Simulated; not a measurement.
## One crystal, many levels of theory: MoS2/WS2 (heterobilayer)

Which level of theory is worth its cost for the gap of MoS2/WS2 (heterobilayer)?

Calculated with an electronic-structure code; density functionals, hybrids and G0W0, plane waves, PAW.

## Step 1: Set-up

The cell holds 6 atoms: 1 Mo, 4 S and 1 W. Cell: a = 3.119 Å, b = 3.119 Å, c = 41.100 Å, α = 90.0°, β = 90.0°, γ = 120.0°. Regions: layer 1 (MoS2), 3 atoms (1 Mo and 2 S); layer 2 (WS2), 3 atoms (1 W and 2 S). Vacuum lies along c.

The structure was relaxed with PBEsol-D3(BJ). The runs that relaxed it are not among those shown. Spin-orbit coupling is left out unless a step names it. The default PAW set here is soft_1. Its files were made with PBE; for other functionals the partial waves and projectors stay those of PBE. The Coulomb interaction is cut off across the vacuum.

## Step 2: PBEsol on the 9×9×1 mesh

The cheap functional maps the bands first; the places of the edges decide which points the dearer methods must see.

This step: DFT, PBEsol, plane waves, PAW.

Contents of input.yaml:

```yaml
crystal:
  lattice:
    - [3.1191152314, 0.0, 0.0]
    - [-1.5595576157, 2.7012330277, 0.0]
    - [0.0, 0.0, 41.1]
  atoms:
    - { symbol: Mo, position: [0.3333333333, 0.6666666667, 0.4289241179] }
    - { symbol: S, position: [0.6666666667, 0.3333333333, 0.4668383711] }
    - { symbol: S, position: [0.6666666667, 0.3333333333, 0.3908891087] }
    - { symbol: W, position: [0.6666666667, 0.3333333333, 0.5708371554] }
    - { symbol: S, position: [0.0, 0.0, 0.6091108913] }
    - { symbol: S, position: [0.0, 0.0, 0.5325929808] }
  periodic: [true, true, false]
kpoints:
  mp_grid: { grid: [9, 9, 1] }
  band_path:
    path:
      - [0, 0, 0]
      - [0.5, 0, 0]
      - [0.3333333333333, 0.3333333333333, 0]
      - [0, 0, 0]
    npoints: 10
hamiltonian:
  xc: pbesol
  pseudopotentials: { kind: paw, paw: { folder: "./paw" } }
scf:
  occupations: { method: fermi_dirac, width: 0.02 }
  n_extra_bands: 6
output:
  eigenvalues: true
  write_density: true
  write_potential: true
  elf: true
  volumetric_format: npy
```

Command:

```bash
dft run input.yaml --threads 3 --pin off --max-ram 92160MiB --backend cuda --events-out ev --progress --plain --runs-dir out --devices 1 --max-vram 13GiB
```

Numbers of over 12 decimals in the logs are rounded to 6 here.

Output:

```text
Warning: <dir> the record states the generating functional pbe (its physics header spells it `PBE`), which answers neither for hamiltonian.xc's functional nor for the pbesol family's — results may be inconsistent (PPs are generated against a specific XC)
Warning: <dir> the record states the generating functional pbe (its physics header spells it `PBE`), which answers neither for hamiltonian.xc's functional nor for the pbesol family's — results may be inconsistent (PPs are generated against a specific XC)
Warning: <dir> the record states the generating functional pbe (its physics header spells it `PBE`), which answers neither for hamiltonian.xc's functional nor for the pbesol family's — results may be inconsistent (PPs are generated against a specific XC)
scf.n_extra_bands = 6 over 26 filled bands (N_el = 52.0): the run solves 32 bands
GPUs: using 1 of 1 available (devices: 1).
Engine: dft, x86_64-unknown-linux-gnu
Pseudopotentials: kind: paw
Pseudopotential: Mo, paw, valence charge 14, recommended cutoff 420 eV (normal), <dir>
Pseudopotential: S, paw, valence charge 6, recommended cutoff 420 eV (normal), <dir>
Pseudopotential: W, paw, valence charge 14, recommended cutoff 420 eV (normal), <dir>
Functional definition: PBEsol
  exchange = pbesol_x
  correlation = pbesol_c
device memory: the entry about to start is reckoned to put 3.0 GiB on a device that reports 34.4 GiB free (of which the cap on the GPU budget leaves the run 13.0 GiB)
GPU FFT provider: cuFFT
GPU libraries: cuBLAS 13.8.2, cuFFT 12.4.0, cuSOLVER 12.3.4
Crystal: 6 atoms, lattice volume = 346.286 Å³
Basis set: ecut = 420 eV, 6713 PW (Γ)
Bands: 32, of which v1, the nominal top of the filled ones, is band 26 counted from 1 (25 counted from 0)
Symmetry: 6 space group operations
Space group: P3m1 (ITA 156), of the structure as read, at distance tolerance 7.0e-5 Å
k-points: 12 of 81 (time reversal used)
Non-local potential: Mo, projectors of the file, l = 0: 3, l = 1: 2, l = 2: 2, l = 3: 1
Non-local potential: S, projectors of the file, l = 0: 2, l = 1: 2, l = 2: 1
Non-local potential: W, projectors of the file, l = 0: 3, l = 1: 2, l = 2: 2, l = 3: 1
PAW form: soft (Blöchl's): semilocal exchange-correlation on the pseudo side does not see the compensation charge
PAW frozen core: Mo, regenerated for the run's functional, and the local potential with it (the file was generated under x = pbe(κ = 0.804, μ = 0.219515), c = pbe(β = 0.066725))
PAW frozen core: S, regenerated for the run's functional, and the local potential with it (the file was generated under x = pbe(κ = 0.804, μ = 0.219515), c = pbe(β = 0.066725))
PAW frozen core: W, regenerated for the run's functional, and the local potential with it (the file was generated under x = pbe(κ = 0.804, μ = 0.219515), c = pbe(β = 0.066725))
PAW one-centre angular grid: Mo, 590 points (default); XC on 64 Gauss nodes
PAW one-centre angular grid: S, 110 points (default); XC on 64 Gauss nodes
PAW one-centre angular grid: W, 590 points (default); XC on 64 Gauss nodes
Initial wavefunctions: pseudopotential atomic-orbital guess
GPU buffer pool allocated for 165888 grid points (all kernels)
GPU transforms: local potential and band sums: pruned to the plane-wave sphere, on 24×24×288
Functional: x = pbesol(κ = 0.804, μ = 0.123457), c = pbesol(β = 0.046)
SCF iter   1: F=—  HF=-18702.009227 eV  |F-HF|=—  |Δ(HF+E_count)|=         —  Δρ=3.76e-2  dr2=6.76e0  ethr=3.10e-3  ⟨swp⟩=19.5  Hψ=3583  notcnv=0
preconditioner: auto → Resta (q_TF=auto, 1.989 Å⁻¹)  ε∞=2.9  [insulator: Δε(μ)=0.963 eV  Ē_g=8.798 eV  σ=0.020 eV  W_gap=1.00  n_scr=26 (ndim 8)  ℏωp=12.0 eV  f_vac=0.689  D(μ)=0.00/eV (n_scr^D=0)  ε∞_Penn≈2.9  vacuum switching on, ρ_ref=5.6e-3 e/Å³]
SCF iter   2: F=—  HF=-18700.816011 eV  |F-HF|=—  |Δ(HF+E_count)|=    1.19e0  Δρ=2.06e-2  dr2=4.20e0  ethr=3.10e-3  ⟨swp⟩=4.6  Hψ=1111  notcnv=0  defer=12
preconditioner: auto → LDOS  [insulator: Δε(μ)=0.077 eV  Ē_g=8.103 eV  σ=0.020 eV  W_gap=0.73  n_scr=26 (ndim 8)  ℏωp=12.0 eV  f_vac=0.689  D(μ)=0.38/eV (n_scr^D=4)  ε∞_Penn≈3.2  β→1.0]
SCF iter   3: F=—  HF=-18700.589217 eV  |F-HF|=—  |Δ(HF+E_count)|=   2.27e-1  Δρ=1.22e-2  dr2=2.46e0  ethr=3.10e-3  ⟨swp⟩=5.2  Hψ=1113  notcnv=0  defer=12
SCF iter   4: F=—  HF=-18700.404772 eV  |F-HF|=—  |Δ(HF+E_count)|=   1.84e-1  Δρ=7.93e-3  dr2=2.18e0  ethr=3.10e-3  ⟨swp⟩=4.1  Hψ=714  notcnv=0  defer=12
SCF iter   5: F=—  HF=-18700.209316 eV  |F-HF|=—  |Δ(HF+E_count)|=   1.95e-1  Δρ=3.25e-3  dr2=9.37e-2  ethr=3.10e-3  ⟨swp⟩=3.9  Hψ=649  notcnv=0
SCF iter   6: F=—  HF=-18700.237374 eV  |F-HF|=—  |Δ(HF+E_count)|=   2.81e-2  Δρ=3.10e-3  dr2=1.91e-1  ethr=1.80e-4  ⟨swp⟩=4.6  Hψ=973  notcnv=0  defer=24
SCF iter   7: F=—  HF=-18700.221883 eV  |F-HF|=—  |Δ(HF+E_count)|=   1.55e-2  Δρ=1.57e-3  dr2=5.50e-2  ethr=1.80e-4  ⟨swp⟩=5.3  Hψ=1271  notcnv=0
SCF iter   8: F=—  HF=-18700.215844 eV  |F-HF|=—  |Δ(HF+E_count)|=   6.04e-3  Δρ=8.08e-4  dr2=9.01e-3  ethr=1.06e-4  ⟨swp⟩=4.3  Hψ=748  notcnv=0
SCF iter   9: F=—  HF=-18700.214525 eV  |F-HF|=—  |Δ(HF+E_count)|=   1.32e-3  Δρ=2.53e-4  dr2=3.39e-4  ethr=1.73e-5  ⟨swp⟩=3.4  Hψ=863  notcnv=0
SCF iter  10: F=—  HF=-18700.214525 eV  |F-HF|=—  |Δ(HF+E_count)|=   1.61e-7  Δρ=1.04e-4  dr2=4.29e-5  ethr=6.52e-7  ⟨swp⟩=3.2  Hψ=872  notcnv=0
SCF iter  11: F=—  HF=-18700.214847 eV  |F-HF|=—  |Δ(HF+E_count)|=   3.22e-4  Δρ=3.06e-5  dr2=8.95e-6  ethr=8.25e-8  ⟨swp⟩=3.4  Hψ=867  notcnv=0
SCF iter  12: F=—  HF=-18700.214846 eV  |F-HF|=—  |Δ(HF+E_count)|=   1.19e-6  Δρ=1.14e-5  dr2=1.42e-6  ethr=1.72e-8  ⟨swp⟩=3.1  Hψ=758  notcnv=0
SCF iter  13: F=—  HF=-18700.214846 eV  |F-HF|=—  |Δ(HF+E_count)|=   2.36e-8  Δρ=6.58e-6  dr2=5.46e-7  ethr=2.73e-9  ⟨swp⟩=3.2  Hψ=766  notcnv=0
SCF iter  14: F=-18700.214846 eV  HF=-18700.214846 eV  |F-HF|=5.24e-8  |Δ(HF+E_count)|=   4.29e-8  Δρ=2.84e-6  dr2=6.94e-8  ethr=1.92e-10  ⟨swp⟩=5.7  Hψ=1676  notcnv=0
SCF 1 converged in 14 iterations: F = -18700.214846 eV  dr2 = 6.94e-8
[...]
device memory: the entry about to start is reckoned to put 3.9 GiB on a device that reports 36.8 GiB free (of which the cap on the GPU budget leaves the run 13.0 GiB)
NSCF: frozen V_eff on 31 k-points
WARN: The output density's exchange-correlation potential varies sharply where the density is thin. Do not read a vacuum level from v_tot or v_xc, or from such a field of the output density. On a cell that repeats whose density bears no net charge and no dipole along the vacuum's axis use v_es (v_loc + v_h of the components); under efield.dipole_correction with no amplitude use v_es + v_field, which holds any externa [...]
SCF converged after 14 iterations
Free energy (F): -18700.214846 eV
Harris-Foulkes:  -18700.214846 eV  (|F-HF|=5.24e-8)
Internal energy: -18700.214846 eV  (E = F + TS)
E sigma→0 (E₀):  -18700.214846 eV
Fermi energy:    -4.608084 eV
--- Per-component energies (eV) ---
  E_band       = -1200.904819
  E_kinetic    = 1273.137546
  E_local      = -196194.909983  (includes V_loc(G=0)·N_el)
  E_nonlocal   = 266.209882
  E_hartree    = 97301.497858
  E_xc         = -796.195794
  E_vxc        = -784.692905  (∫ρ·V_xc dr)
  E_paw        = -13974.558705  (= ΣΔE_a)
  E_vpaw       = -363.672557  (= ΣTr[D̂ρ^β])
  E_aug_tail   = 0.000195  (compensation charges beyond the density's cutoff)
  E_ewald      = 93423.925199
  E_core_change = 0.678955  (= ΣΔE_core)
  E_smearing   = -0.000000  (= −TS)
  E_closure    = 0.000000  (closes the sum)
  Σ components = -18700.214846   (vs F -18700.214846, Δ=0.00e0)
--- Band table (eV; the first three rows and the last of 12) ---
  k-point 0: bands = [... 22 lower, -7.3003, -7.2278, -6.2346, -5.1743, -2.9837, -2.9837, -2.7530, -2.7530, ... 2 higher]
  k-point 1: bands = [... 22 lower, -7.2529, -6.7837, -6.2607, -5.5379, -3.1720, -3.1299, -2.9757, -2.9686, ... 2 higher]
  k-point 2: bands = [... 22 lower, -7.5383, -6.9657, -6.6251, -6.4329, -3.7614, -3.3516, -3.3039, -3.0552, ... 2 higher]
  k-point 11: bands = [... 22 lower, -8.3161, -8.0384, -5.8546, -5.8062, -3.9931, -3.7438, -2.9004, -2.6423, ... 2 higher]
```

Wall time 14 s (1 × NVIDIA H100 80GB HBM3 (shared by 6 runs) with 3 threads of AMD EPYC 7R13 (Zen 3), shared host); peak memory 1 GiB.

Reading the cycles: dr2 is the Hartree energy of the density residual (eV), the measure of convergence; HF is the Harris–Foulkes estimate of the energy, which meets the free energy F at convergence.

This step gave:

```
filled bands                    : 26
gap                             : 1.106 eV
valence top at                  : Γ
conduction bottom at            : k = (0.167, 0.167, 0.000)
least direct gap                : 1.813 eV
cell height                     : 41.10 Å
thickness between outer atoms   : 8.969 Å
ionisation potential (top face) : 5.090 eV
electron affinity (top face)    : 3.983 eV
```

The gap is indirect, with the least direct gap 0.71 eV higher.

## Step 3: PBEsol+SOC on the 9×9×1 mesh

The many-body steps leave out spin-orbit coupling, so its effect is taken from a two-component run, with twice the bands.

This step: DFT, PBEsol with spin-orbit coupling, plane waves, PAW.

Edit input.yaml of step 2 so:

```diff
@@ -17,18 +17,17 @@
     path:
-      - [0, 0, 0]
-      - [0.5, 0, 0]
-      - [0.3333333333333, 0.3333333333333, 0]
-      - [0, 0, 0]
-    npoints: 10
+      - [0.0, 0.0, 0.0]
+      - [0.5, 0.0, 0.0]
+      - [0.3333333333, 0.3333333333, 0.0]
+      - [0.1666666667, 0.1666666667, 0.0]
+    npoints: 1
 hamiltonian:
   xc: pbesol
-  pseudopotentials: { kind: paw, paw: { folder: "./paw" } }
+  pseudopotentials: { kind: paw_fr, paw: { folder: "./paw" } }
 scf:
   occupations: { method: fermi_dirac, width: 0.02 }
-  n_extra_bands: 6
+  n_extra_bands: 12
+magnetization:
+  noncollinear: true
+  spin_orbit: true
 output:
   eigenvalues: true
-  write_density: true
-  write_potential: true
-  elf: true
-  volumetric_format: npy
```

Output:

```text
[...]
GPUs: using 1 of 1 available (devices: 1).
[...]
non-collinear run that drives no moment, with spin-orbit: no starting moment large enough to seed its density (crystal.atoms[].spin), no starting occupations that ask for one, no magnetisation constraint and no magnetic field, so the semilocal B_xc is pinned to zero
[...]
GPU FFT provider: cuFFT
GPU libraries: cuBLAS 13.8.2, cuFFT 12.4.0, cuSOLVER 12.3.4
Crystal: 6 atoms, lattice volume = 346.286 Å³
Basis set: ecut = 420 eV, 6713 PW (Γ)
Bands: 64, of which v1, the nominal top of the filled ones, is band 52 counted from 1 (51 counted from 0)
Symmetry: 6 space group operations + 6 with time reversal
[...]
k-points: 12 of 81 (time reversal used)
Projection manifold: j_resolved (fully-relativistic pseudo-atomic orbitals)
[...]
GPU buffer pool allocated for 165888 grid points (all kernels)
[...]
site 1: m = (+0.0000, +0.0000, +0.0000) μB, |m| = 0.0000 μB  (R = 0.98 Å)
  site 2: m = (+0.0000, +0.0000, +0.0000) μB, |m| = 0.0000 μB  (R = 0.98 Å)
  site 3: m = (+0.0000, +0.0000, +0.0000) μB, |m| = 0.0000 μB  (R = 0.99 Å)
  site 4: m = (+0.0000, +0.0000, +0.0000) μB, |m| = 0.0000 μB  (R = 0.99 Å)
  site 5: m = (+0.0000, +0.0000, +0.0000) μB, |m| = 0.0000 μB  (R = 0.99 Å)
Free energy (F): -18725.506581 eV
[...]
Internal energy: -18725.506581 eV  (E = F + TS)
E sigma→0 (E₀):  -18725.506581 eV
Fermi energy:    -4.625141 eV
[...]
--- Band table (eV; the first three rows and the last of 12) ---
  k-point 0: bands = [... 48 lower, -6.2118, -6.2118, -5.1642, -5.1642, -3.0211, -3.0211, -2.9603, -2.9603, ... 8 higher]
  k-point 1: bands = [... 48 lower, -6.2450, -6.2423, -5.5351, -5.5238, -3.2047, -3.1877, -3.1472, -3.1378, ... 8 higher]
  k-point 2: bands = [... 48 lower, -6.6122, -6.6047, -6.4344, -6.4157, -3.7806, -3.7651, -3.3938, -3.3804, ... 8 higher]
  k-point 11: bands = [... 48 lower, -6.0026, -5.9249, -5.7800, -5.5972, -3.9970, -3.9936, -3.7943, -3.7504, ... 8 higher]
[key lines of the parts left out:]
SCF converged after 13 iterations
Magnetization: |M| = 0.0000 μB,  M = (+0.0000, +0.0000, +0.0000) μB
```

Wall time 12 s (1 × NVIDIA H100 80GB HBM3 (shared by 6 runs) with 3 threads); peak memory 1.1 GiB; 19 s of CPU time.

Numbers from this step:

* gap: 1.031 eV
* valence top at: Γ
* conduction bottom at: k = (0.167, 0.167, 0.000)
* least direct gap: 1.600 eV
* cell height: 41.10 Å
* thickness between outer atoms: 8.969 Å
* ionisation potential (top face): 5.079 eV
* electron affinity (top face): 4.049 eV

The gap stands −0.08 eV against PBEsol.

## Step 4: HSE06 on the 9×9×1 mesh

HSE06 mixes in a quarter of exact exchange at short range. Exchange couples all pairs of k points, which makes a full band path dear, so levels are read on the mesh and at chosen points.

This step: DFT, HSE06, plane waves, PAW.

Edit input.yaml of step 3 so:

```diff
@@ -23,10 +23,7 @@
 hamiltonian:
-  xc: pbesol
-  pseudopotentials: { kind: paw_fr, paw: { folder: "./paw" } }
+  xc: hse06
+  pseudopotentials: { kind: paw, paw: { folder: "./paw" } }
 scf:
-  occupations: { method: fermi_dirac, width: 0.02 }
-  n_extra_bands: 12
-magnetization:
-  noncollinear: true
-  spin_orbit: true
+  occupations: { method: fixed }
+  n_extra_bands: 6
 output:
```

Output:

```text
[...]
GPUs: using 1 of 1 available (devices: 1).
[...]
davidson cushion auto → on  (no smearing: the cushion is to keep the highest requested band from converging to the state above it; pin scf.eigensolver.cushion to override)
[...]
GPU FFT provider: cuFFT
GPU libraries: cuBLAS 13.8.2, cuFFT 12.4.0, cuSOLVER 12.3.4
Crystal: 6 atoms, lattice volume = 346.286 Å³
Basis set: ecut = 420 eV, 6713 PW (Γ)
[...]
k-point 0: bands = [... 22 lower, -7.8845, -7.8845, -6.6748, -5.5511, -2.6509, -2.6509, -2.3980, -2.3980, ... 2 higher]
  k-point 1: bands = [... 22 lower, -7.8803, -7.4072, -6.7204, -5.9499, -2.8771, -2.7901, -2.6858, -2.6391, ... 2 higher]
  k-point 2: bands = [... 22 lower, -8.2365, -7.6271, -7.1258, -6.9317, -3.5095, -3.1001, -3.0087, -2.7612, ... 2 higher]
  k-point 11: bands = [... 22 lower, -9.1304, -8.8550, -6.2417, -6.1553, -3.8919, -3.5666, -2.4820, -2.1779, ... 2 higher]
  the weakly bound empty levels are not read free of the cell's end (exact_exchange)
[key lines of the parts left out:]
Free energy (F): -18960.209276 eV
Fermi energy:    -5.551059 eV
```

It took 44 s on 1 × NVIDIA H100 80GB HBM3 (shared by 6 runs) with 3 threads; peak memory 1.9 GiB; 59 s of CPU time.

Numbers from this step:

| Property | Result |
| --- | --- |
| gap | 1.659 eV |
| valence top at | Γ |
| conduction bottom at | K |
| least direct gap | 2.263 eV |
| ionisation potential (top face) | 5.473 eV |
| electron affinity (top face) | 3.813 eV |

The gap stands +0.55 eV against PBEsol, and the conduction bottom moves to (0.333, 0.333, 0.000).

(Continued in part 2 of 2.)

[Paths, hosts, dates, memory and timing lines, banners, echoed tables and standing remarks are left out of the program output.]

[Logs are printed without paths, hosts, clocks, repeated set-up lines and the standing remarks that a program may print on its own settings, such as how far it seeks lower states.]

[Runs of the session that timed out or met a known fault of the program may be left out.]

[Cells called generated may have been cut or substituted from an entry of the Crystallography Open Database or the Materials Project.]

[Hosts, paths, dates, database ids (printed as entryN), source tags and the programs' standing remarks are cut or masked in the printed files.]
